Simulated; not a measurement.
**linear Ca chain under tension and compression**

Wanted: energy, moment and open channels of the linear Ca chain from 12 % compression to 30 % stretch.

Program: an electronic-structure code. Level of theory: DFT RPBE, plane waves, PAW; relaxation of a chain's period, in the first sound run; inputs show where later runs differ. Results are calculated unless marked as measured.

## 1. Set-up

The cell holds 1 atom: 1 Ca. Cell: a = 7.500 Å, b = 7.500 Å, c = 3.274 Å, α = 90.0°, β = 90.0°, γ = 90.0°. Vacuum lies along a and b. The structure's axis is c.

## 2. Relaxing the period

Band widths follow the bond lengths, so the chain is relaxed first. The atoms and the third cell vector are free; the box across stays fixed as vacuum. Moments are seeded so that a magnetic state can form if it lies lower. A Fermi-Dirac smearing is set since the result may be a metal. The pressure printed is a third of the stress's trace over the whole box, vacuum included; only the stress along the axis is relaxed.

input.yaml

```yaml
crystal:
  lattice:
    - [7.5, 0.0, 0.0]
    - [0.0, 7.5, 0.0]
    - [0.0, 0.0, 3.2736]
  atoms:
    - { symbol: Ca, position: [0.5, 0.5, 0.0], spin: 0.5 }
magnetization:
  spin_polarized: true
kpoints:
  mp_grid: { grid: [1, 1, 25] }
scf:
  occupations: { method: fermi_dirac, width: 0.05 }
hamiltonian:
  xc: rpbe
relax:
  cell: { fix: [a, b, alpha, beta, gamma] }
  max_steps: 60
```

The run is started by

```sh
$ dft run input.yaml --threads 4 --pin off --max-ram 8192MiB --backend cpu --events-out ev --progress --plain --runs-dir out
```

Numbers of over 12 decimals in the logs are rounded to 6 here.

The log of the run:

```text
Engine: dft, aarch64-unknown-linux-gnu
Pseudopotentials: kind: paw
Pseudopotential: Ca, paw, valence charge 10, recommended cutoff 420 eV (normal), Ca.paw
Functional definition: RPBE
  parameter kappa = 0.804
  parameter beta = 0.066725
  exchange = rpbe_x(kappa = kappa, mu = beta*pi^2/3)
  correlation = pbe_c(beta = beta)
Crystal: 1 atoms, lattice volume = 184.140 Å³
Basis set: ecut = 420 eV, 3643 PW (Γ), exchange–correlation on 108×108×48 points (8 copies of the dense FFT grid, shifted against one another)
Bands: 10, of which v1, the nominal top of the filled ones, is band 5 counted from 1 (4 counted from 0)
Symmetry: 16 space group operations
Space group: P4/mmm (ITA 123), of the structure as read, at distance tolerance 5.7e-5 Å
Magnetic group: BNS 123.339 (UNI 999), of the structure as read, at distance tolerance 5.7e-5 Å
k-points: 13 of 25
Non-local potential: Ca, projectors of the file, l = 0: 3, l = 1: 2, l = 2: 2
PAW form: soft (Blöchl's): semilocal exchange-correlation on the pseudo side does not see the compensation charge
PAW frozen core: Ca, regenerated for the run's functional, and the local potential with it (the file was generated under x = pbe(κ = 0.804, μ = 0.219515), c = pbe(β = 0.066725))
PAW one-centre angular grid: Ca, 110 points (default); XC on 64 Gauss nodes
Initial density: superposition of atomic densities (neutral atoms: chi_scale 0, normalization atom)
Starting moments: Σ|m| = 0.5 μB on 1 of 1 site
Initial wavefunctions: pseudopotential atomic-orbital guess
Functional: x = rpbe, c = pbe(β = 0.066725)
SCF iter   1: F=—  HF=-1819.764805 eV  |F-HF|=—  |Δ(HF+E_count)|=         —  Δρ=9.18e-3 (↑6.90e-3 ↓9.18e-3)  dr2=7.15e-1  dr2_m=5.55e-2  M=0.466 μB ∫|m|=0.466 μB  β_m=0.30  ethr=3.10e-3  ⟨swp⟩=8.4  Hψ=2303  notcnv=0
preconditioner: auto → LDOS  [metal: Δε(μ)=0.048 eV  Ē_g=2.186 eV  σ=0.050 eV  W_gap=0.23  n_scr=12 (ndim 8)  ℏωp=3.9 eV  f_vac=0.443  D(μ)=3.62/eV (n_scr^D=20)]
spin=Collinear: LDOS preconditioning applied to the charge; magnetization (m = ρ↑ − ρ↓) channel mixes plain (no charge-response kernel on spin).
SCF iter   2: F=—  HF=-1819.726222 eV  |F-HF|=—  |Δ(HF+E_count)|=   3.86e-2  Δρ=7.15e-3 (↑5.49e-3 ↓7.15e-3)  dr2=5.39e-1  dr2_m=2.96e-2  M=0.469 μB ∫|m|=0.469 μB  β_m=0.30  ethr=3.10e-3  ⟨swp⟩=1.9  Hψ=525  notcnv=0
SCF iter   3: F=—  HF=-1819.534663 eV  |F-HF|=—  |Δ(HF+E_count)|=   1.92e-1  Δρ=5.01e-3 (↑5.01e-3 ↓4.31e-3)  dr2=4.80e-2  dr2_m=2.38e-2  M=0.382 μB ∫|m|=0.382 μB  β_m=0.30  ethr=3.10e-3  ⟨swp⟩=3.8  Hψ=554  notcnv=0
SCF iter   4: F=—  HF=-1819.621812 eV  |F-HF|=—  |Δ(HF+E_count)|=   8.71e-2  Δρ=3.03e-3 (↑2.59e-3 ↓3.03e-3)  dr2=4.45e-2  dr2_m=1.03e-2  M=0.438 μB ∫|m|=0.438 μB  β_m=1.00  ethr=4.80e-4  ⟨swp⟩=3.0  Hψ=542  notcnv=0
SCF iter   5: F=—  HF=-1819.636768 eV  |F-HF|=—  |Δ(HF+E_count)|=   1.50e-2  Δρ=6.53e-4 (↑5.72e-4 ↓6.53e-4)  dr2=1.80e-3  dr2_m=2.29e-4  M=0.437 μB ∫|m|=0.444 μB  β_m=0.30  ethr=4.45e-4  ⟨swp⟩=3.1  Hψ=486  notcnv=0
SCF iter   6: F=—  HF=-1819.640088 eV  |F-HF|=—  |Δ(HF+E_count)|=   3.32e-3  Δρ=4.98e-4 (↑4.90e-4 ↓4.98e-4)  dr2=1.34e-3  dr2_m=1.57e-4  M=0.441 μB ∫|m|=0.450 μB  β_m=1.00  ethr=1.80e-5  ⟨swp⟩=2.1  Hψ=405  notcnv=0
SCF iter   7: F=—  HF=-1819.644905 eV  |F-HF|=—  |Δ(HF+E_count)|=   4.82e-3  Δρ=2.89e-4 (↑2.89e-4 ↓2.55e-4)  dr2=2.15e-4  dr2_m=2.59e-5  M=0.448 μB ∫|m|=0.464 μB  β_m=1.00  ethr=1.34e-5  ⟨swp⟩=3.0  Hψ=520  notcnv=0
SCF iter   8: F=—  HF=-1819.645669 eV  |F-HF|=—  |Δ(HF+E_count)|=   7.63e-4  Δρ=1.43e-4 (↑1.25e-4 ↓1.43e-4)  dr2=1.16e-4  dr2_m=3.44e-6  M=0.449 μB ∫|m|=0.470 μB  β_m=1.00  ethr=2.15e-6  ⟨swp⟩=2.6  Hψ=457  notcnv=0
SCF iter   9: F=—  HF=-1819.645892 eV  |F-HF|=—  |Δ(HF+E_count)|=   2.23e-4  Δρ=7.56e-5 (↑5.03e-5 ↓7.56e-5)  dr2=7.64e-5  dr2_m=7.69e-7  M=0.450 μB ∫|m|=0.472 μB  β_m=0.30  ethr=1.16e-6  ⟨swp⟩=2.1  Hψ=324  notcnv=0
Mixer restart at iter 9: flushing history
spin-set hold released at iteration 9 (site moments contracting): the magnetisation degrees of freedom join the quasi-Newton model from the next iteration; the mixer history was flushed
SCF iter  10: F=—  HF=-1819.645921 eV  |F-HF|=—  |Δ(HF+E_count)|=   2.91e-5  Δρ=6.16e-5 (↑3.87e-5 ↓6.16e-5)  dr2=5.03e-5  dr2_m=6.26e-7  M=0.450 μB ∫|m|=0.473 μB  β_m=0.65  ethr=7.64e-7  ⟨swp⟩=1.0  Hψ=260  notcnv=0
SCF iter  11: F=—  HF=-1819.645967 eV  |F-HF|=—  |Δ(HF+E_count)|=   4.64e-5  Δρ=2.43e-5 (↑1.27e-5 ↓2.43e-5)  dr2=4.40e-6  dr2_m=2.68e-7  M=0.452 μB ∫|m|=0.475 μB  β_m=0.82  ethr=5.03e-7  ⟨swp⟩=1.9  Hψ=298  notcnv=0
SCF iter  12: F=—  HF=-1819.645979 eV  |F-HF|=—  |Δ(HF+E_count)|=   1.18e-5  Δρ=1.00e-5 (↑6.19e-6 ↓1.00e-5)  dr2=3.30e-7  dr2_m=8.36e-8  M=0.452 μB ∫|m|=0.476 μB  β_m=0.91  ethr=4.40e-8  ⟨swp⟩=2.0  Hψ=312  notcnv=0
SCF iter  13: F=—  HF=-1819.645980 eV  |F-HF|=—  |Δ(HF+E_count)|=   1.63e-6  Δρ=3.38e-6 (↑3.38e-6 ↓2.70e-6)  dr2=5.70e-9  dr2_m=1.41e-8  M=0.453 μB ∫|m|=0.477 μB  β_m=0.96  ethr=1.00e-9  ⟨swp⟩=4.8  Hψ=777  notcnv=0
SCF iter  14: F=—  HF=-1819.645981 eV  |F-HF|=—  |Δ(HF+E_count)|=   1.33e-7  Δρ=1.46e-6 (↑1.34e-6 ↓1.46e-6)  dr2=7.65e-10  dr2_m=2.95e-9  M=0.453 μB ∫|m|=0.477 μB  β_m=0.98  ethr=5.70e-11  ⟨swp⟩=3.9  Hψ=656  notcnv=0
SCF iter  15: F=—  HF=-1819.645981 eV  |F-HF|=—  |Δ(HF+E_count)|=   3.93e-8  Δρ=4.25e-7 (↑4.25e-7 ↓4.23e-7)  dr2=2.19e-10  dr2_m=2.72e-10  M=0.453 μB ∫|m|=0.477 μB  β_m=0.99  ethr=7.65e-12  ⟨swp⟩=3.8  Hψ=643  notcnv=0
SCF iter  16: F=-1819.645981 eV  HF=-1819.645981 eV  |F-HF|=2.09e-10  |Δ(HF+E_count)|=   4.70e-9  Δρ=9.57e-8 (↑7.56e-8 ↓9.57e-8)  dr2=4.80e-11  dr2_m=4.01e-12  M=0.453 μB ∫|m|=0.478 μB  ethr=2.19e-12  ⟨swp⟩=3.5  Hψ=578  notcnv=0
SCF 1 converged in 16 iterations: F = -1819.645981 eV  dr2 = 4.80e-11
  greatest PAW one-centre occupation: 0.996 electrons in one spin orbital (limit 2), on the Ca atom at site 0 (counted from 0), in its partial waves of l = 0
relax step   1: F+E_penalty+E_count = -1819.64598058 eV  Δ(F+E_penalty+E_count) = +0.000e0 eV  max|allowed force component| = 0.000e0 eV/Å  Δτ_max = 0.0000 Å  P = +0.577 GPa  Ω = 184.140 Å³  fix = [a, b, alpha, beta, gamma]  reactions: a -0.487, b -0.487 GPa  (16 SCF iters, dr2 threshold 1.00e-7 eV, accepted)
Crystal: 1 atoms, lattice volume = 192.238 Å³
Basis set: ecut = 420 eV, 3771 PW (Γ), exchange–correlation on 108×108×48 points (8 copies of the dense FFT grid, shifted against one another)
Initial density: handed on by an earlier stage of this run
Starting moments: Σ|m| = 0.5 μB on 1 of 1 site; this step starts from the density that it was given
Initial wavefunctions: those handed on with the density
[...]
relax step   3: F+E_penalty+E_count = -1819.87480671 eV  Δ(F+E_penalty+E_count) = -1.042e-1 eV  max|allowed force component| = 0.000e0 eV/Å  Δτ_max = 0.0000 Å  P = +0.178 GPa  Ω = 201.215 Å³  energy of the carried Pulay correction = -1.992e-4 eV  fix = [a, b, alpha, beta, gamma]  reactions: a -0.521, b -0.521 GPa  (12 SCF iters, dr2 threshold 1.00e-7 eV, accepted)
[...]
relax step   4: F+E_penalty+E_count = -1819.94385735 eV  Δ(F+E_penalty+E_count) = -6.905e-2 eV  max|allowed force component| = 0.000e0 eV/Å  Δτ_max = 0.0000 Å  P = -0.043 GPa  Ω = 210.192 Å³  energy of the carried Pulay correction = -2.956e-4 eV  fix = [a, b, alpha, beta, gamma]  reactions: a -0.527, b -0.527 GPa  (12 SCF iters, dr2 threshold 1.00e-7 eV, accepted)
[...]
relax step   5: F+E_penalty+E_count = -1819.98120121 eV  Δ(F+E_penalty+E_count) = -3.734e-2 eV  max|allowed force component| = 0.000e0 eV/Å  Δτ_max = 0.0000 Å  P = -0.210 GPa  Ω = 219.169 Å³  energy of the carried Pulay correction = -3.866e-4 eV  fix = [a, b, alpha, beta, gamma]  reactions: a -0.533, b -0.533 GPa  (15 SCF iters, dr2 threshold 1.00e-7 eV, accepted)
[...]
relax step   6: F+E_penalty+E_count = -1819.99301264 eV  Δ(F+E_penalty+E_count) = -1.181e-2 eV  max|allowed force component| = 0.000e0 eV/Å  Δτ_max = 0.0000 Å  P = -0.355 GPa  Ω = 227.838 Å³  energy of the carried Pulay correction = -4.699e-4 eV  fix = [a, b, alpha, beta, gamma]  reactions: a -0.533, b -0.533 GPa  (11 SCF iters, dr2 threshold 1.00e-7 eV, accepted)
[...]
relax step   7: F+E_penalty+E_count = -1819.99795695 eV  Δ(F+E_penalty+E_count) = -4.944e-3 eV  max|allowed force component| = 0.000e0 eV/Å  Δτ_max = 0.0000 Å  P = -0.321 GPa  Ω = 227.838 Å³  fix = [a, b, alpha, beta, gamma]  reactions: a -0.528, b -0.528 GPa  stress off target by 9.17e-2 GPa on what of the cell is left free  SCF on the basis re-selected at this cell (its energy is not comparable with the rows above)  (9 SCF iters)
[...]
relax step   8: F+E_penalty+E_count = -1819.99854764 eV  Δ(F+E_penalty+E_count) = -5.907e-4 eV  max|allowed force component| = 0.000e0 eV/Å  Δτ_max = 0.0000 Å  P = -0.342 GPa  Ω = 229.499 Å³  energy of the carried Pulay correction = -2.096e-5 eV  fix = [a, b, alpha, beta, gamma]  reactions: a -0.526, b -0.526 GPa  (9 SCF iters, dr2 threshold 2.10e-8 eV, accepted)
[...]
relax step   9: F+E_penalty+E_count = -1819.99860080 eV  Δ(F+E_penalty+E_count) = -5.317e-5 eV  max|allowed force component| = 0.000e0 eV/Å  Δτ_max = 0.0000 Å  P = -0.350 GPa  Ω = 230.196 Å³  energy of the carried Pulay correction = -2.968e-5 eV  fix = [a, b, alpha, beta, gamma]  reactions: a -0.526, b -0.526 GPa  (9 SCF iters, accepted)
iter 1 solved again at ethr=3.93e-6 eV; its pass at ethr=3.10e-3 eV (dr2=3.93e-4 eV) is discarded
SCF iter   1: F=—  HF=-1819.998668 eV  |F-HF|=—  |Δ(HF+E_count)|=         —  Δρ=3.43e-6 (↑3.34e-6 ↓3.43e-6)  dr2=1.47e-8  dr2_m=1.37e-10  M=-0.000 μB ∫|m|=0.277 μB  β_m=0.30  ethr=3.93e-6  ⟨swp⟩=3.0  Hψ=3035  notcnv=0
eigensolver tolerance schedule: the retry pair's looser diagonalisation over-reported the residual by 26630.96 of it (diagonalisation noise at an unbounded share of the residual, at the tolerance the schedule requests for it); recorded, not acted on — ethr = c·dr2/N_el stays at c = 1.0e-1
preconditioner: auto → none  [insulator: Δε(μ)=0.329 eV  Ē_g=2.048 eV  σ=0.050 eV  W_gap=0.91  n_scr=10 (ndim 8)  ℏωp=3.5 eV  f_vac=0.411  D(μ)=0.29/eV (n_scr^D=0)  ε∞_Penn≈3.9]
SCF iter   2: F=—  HF=-1819.998624 eV  |F-HF|=—  |Δ(HF+E_count)|=   4.40e-5  Δρ=2.32e-6 (↑2.32e-6 ↓2.29e-6)  dr2=6.12e-9  dr2_m=4.10e-11  M=-0.000 μB ∫|m|=0.277 μB  β_m=0.44  ethr=1.47e-10  ⟨swp⟩=3.4  Hψ=566  notcnv=0
SCF iter   3: F=—  HF=-1819.998630 eV  |F-HF|=—  |Δ(HF+E_count)|=   6.21e-6  Δρ=1.15e-6 (↑1.15e-6 ↓1.14e-6)  dr2=1.39e-9  dr2_m=1.04e-11  M=-0.000 μB ∫|m|=0.277 μB  β_m=0.61  ethr=6.12e-11  ⟨swp⟩=3.0  Hψ=338  notcnv=0
SCF iter   4: F=—  HF=-1819.998632 eV  |F-HF|=—  |Δ(HF+E_count)|=   2.15e-6  Δρ=9.25e-8 (↑9.25e-8 ↓8.76e-8)  dr2=2.97e-11  dr2_m=4.60e-13  M=-0.000 μB ∫|m|=0.277 μB  β_m=0.60  ethr=1.39e-11  ⟨swp⟩=3.1  Hψ=441  notcnv=0
SCF iter   5: F=-1819.998632 eV  HF=-1819.998632 eV  |F-HF|=2.13e-9  |Δ(HF+E_count)|=   1.09e-7  Δρ=4.75e-8 (↑4.75e-8 ↓3.86e-8)  dr2=8.22e-12  dr2_m=2.16e-13  M=-0.000 μB ∫|m|=0.277 μB  ethr=1.00e-12  ⟨swp⟩=7.1  Hψ=934  notcnv=0
the net moment that the starting moments add up to was not kept: the SCF closed with a net magnetisation of 2.9e-4 μB in size, at most 0.1 of the 0.5 μB that the starting moments add up to as vectors. Its absolute magnetisation is 2.8e-1 μB, where they sum to 0.5 μB in size (1 site): that figure counts also what cancels out within the cell.
SCF 10 converged in 5 iterations: F = -1819.998632 eV  dr2 = 8.22e-12
relax step  10: F+E_penalty+E_count = -1819.99863179 eV  Δ(F+E_penalty+E_count) = -3.099e-5 eV  max|allowed force component| = 0.000e0 eV/Å  Δτ_max = 0.0000 Å  P = -0.350 GPa  Ω = 230.196 Å³  fix = [a, b, alpha, beta, gamma]  reactions: a -0.526, b -0.526 GPa  stress off target by 1.54e-3 GPa on what of the cell is left free  SCF on the basis re-selected at this cell (its energy is not comparable with the rows above)  (5 SCF iters)
basis re-selected at this cell: Δ(F+E_penalty+E_count) = -3.099e-5 eV, ΔP = +0.000 GPa vs the last step (what re-selecting the basis moved, of the pressure what is left beyond the Pulay correction that the steps carried, after the strain that the cell walked since its last selection, with what the two solves' SCF thresholds leave and, on support functions, any second-order correction that the steps lacked; it is no measure of the basis error at this ecutwfc). This SCF's stress stands 1.54e-3 GPa from its target on what of the cell is left free (relax.cell.stress_tol is 5.00e-2 GPa) and its largest allowed force component is 0.00e0 eV/Å (relax.f_tol is 1.00e-2 eV/Å): [rest of the remark cut]
SCF converged after 5 iterations
Magnetization: -0.0003 μB (4.9999 up, 5.0001 down)
Absolute magnetization: 0.2825 μB (∫|ρ↑−ρ↓|, with the PAW one-centre terms)
Spin contamination: 0.0616 ħ² per cell (⟨S²⟩ above its minimum at these occupations)
Per-site moments (μB) at R_I (Å): [(-0.00624158, 1.688102)]
Free energy (F): -1819.998632 eV
Harris-Foulkes:  -1819.998632 eV  (|F-HF|=2.13e-9)
Internal energy: -1819.994746 eV  (E = F + TS)
E sigma→0 (E₀):  -1819.996689 eV
Entropy (-TS):   -0.003885 eV (-3.885 meV/atom)
Fermi energy:    -0.794848 eV
--- Per-component energies (eV) ---
  E_band       = -251.709211
  E_kinetic    = 270.974005
  E_local      = -1382.304850  (includes V_loc(G=0)·N_el)
  E_nonlocal   = 62.378075
  E_hartree    = 513.580305
  E_xc         = -134.099060
  E_vxc        = -166.200862  (∫ρ·V_xc dr)
  E_paw        = -861.711211  (= ΣΔE_a)
  E_vpaw       = -63.716185  (= ΣTr[D̂ρ^β])
  E_aug_tail   = -0.000006  (compensation charges beyond the density's cutoff)
  E_ewald      = -288.760763
  E_core_change = -0.051242  (= ΣΔE_core)
  E_smearing   = -0.003885  (= −TS)
  E_closure    = 0.000000  (closes the sum)
  Σ components = -1819.998632   (vs F -1819.998632, Δ=0.00e0)
--- Forces (eV/Å), atoms counted from 1 ---
  atom   1  Ca     0.00000000     0.00000000     0.00000000
  max |Σ_I F_I| component: 9.47e-29 eV/Å
--- Stress (GPa, compression-positive) ---
       -0.525904       0.000000       0.000000
        0.000000      -0.525904       0.000000
        0.000000       0.000000       0.001544
  P = ⅓ Tr σ = -0.3501 GPa (-3.501 kbar)
--- Relaxed structure (8 steps of the walk, 8 accepted, 2 SCFs on fresh bases) ---
  F+E_penalty+E_count = -1819.99863179 eV   max|allowed force component| = 0.000e0 eV/Å   (the final SCF, on the basis selected at the relaxed cell)
  cell:  # Å, volume = 230.1957 Å³
    - [7.5, 0.0, 0.0]
    - [0.0, 7.5, 0.0]
    - [0.0, 0.0, 4.092369]
  atoms:
    - { symbol: Ca, position: [0.5, 0.5, 0.0] }
```

Wall time 14 s (4 threads of Arm Neoverse V2, shared host); peak memory 0.43 GiB.

The steps of the relaxation:

```
step  energy less that of the first step (eV)  largest force component (eV/Å)  pressure (GPa)  volume (Å³)
   1                                   0.0000                          0.0000            0.58       184.14
   2                                  -0.1246                          0.0000            0.39       192.24
   3                                  -0.2288                          0.0000            0.18       201.21
   4                                  -0.2979                          0.0000           -0.04       210.19
   5                                  -0.3352                          0.0000           -0.21       219.17
   6                                  -0.3470                          0.0000           -0.36       227.84
  7*                                  -0.3520                          0.0000           -0.32       227.84
   8                                  -0.3526                          0.0000           -0.34       229.50
   9                                  -0.3526                          0.0000           -0.35       230.20
 10*                                  -0.3527                          0.0000           -0.35       230.20
```

Relaxation steps marked * repeat the geometry before them on a plane-wave basis chosen anew for their cell, so energy and pressure can jump there.

```
cell as run  before  after   change
      c (Å)   3.274  4.092  +25.0 %
```

Final coordinates:

```xyz
1
Lattice="7.5000 0.0000 0.0000 0.0000 7.5000 0.0000 0.0000 0.0000 4.0924" Properties=species:S:1:pos:R:3
Ca    3.7500    3.7500    0.0000
```

Numbers from this step:

* energy at zero smearing: -1819.9967 eV
* absolute moment: 0.2825 μB
* cell length along the wire: 4.092 Å

The cell's length comes to 4.092 Å with an absolute moment of 0.28 μB a cell. That is +25 % against the start, more than a small adjustment.

The cell grew by 25.0 % in its periodic edges.

[end of part 1 of 3]

[Logs are printed without paths, hosts, clocks, repeated set-up lines and the standing remarks that a program may print on its own settings, such as how far it seeks lower states.]

[Hosts, paths, dates, database ids (printed as entryN), source tags and the programs' standing remarks are cut or masked in the printed files.]
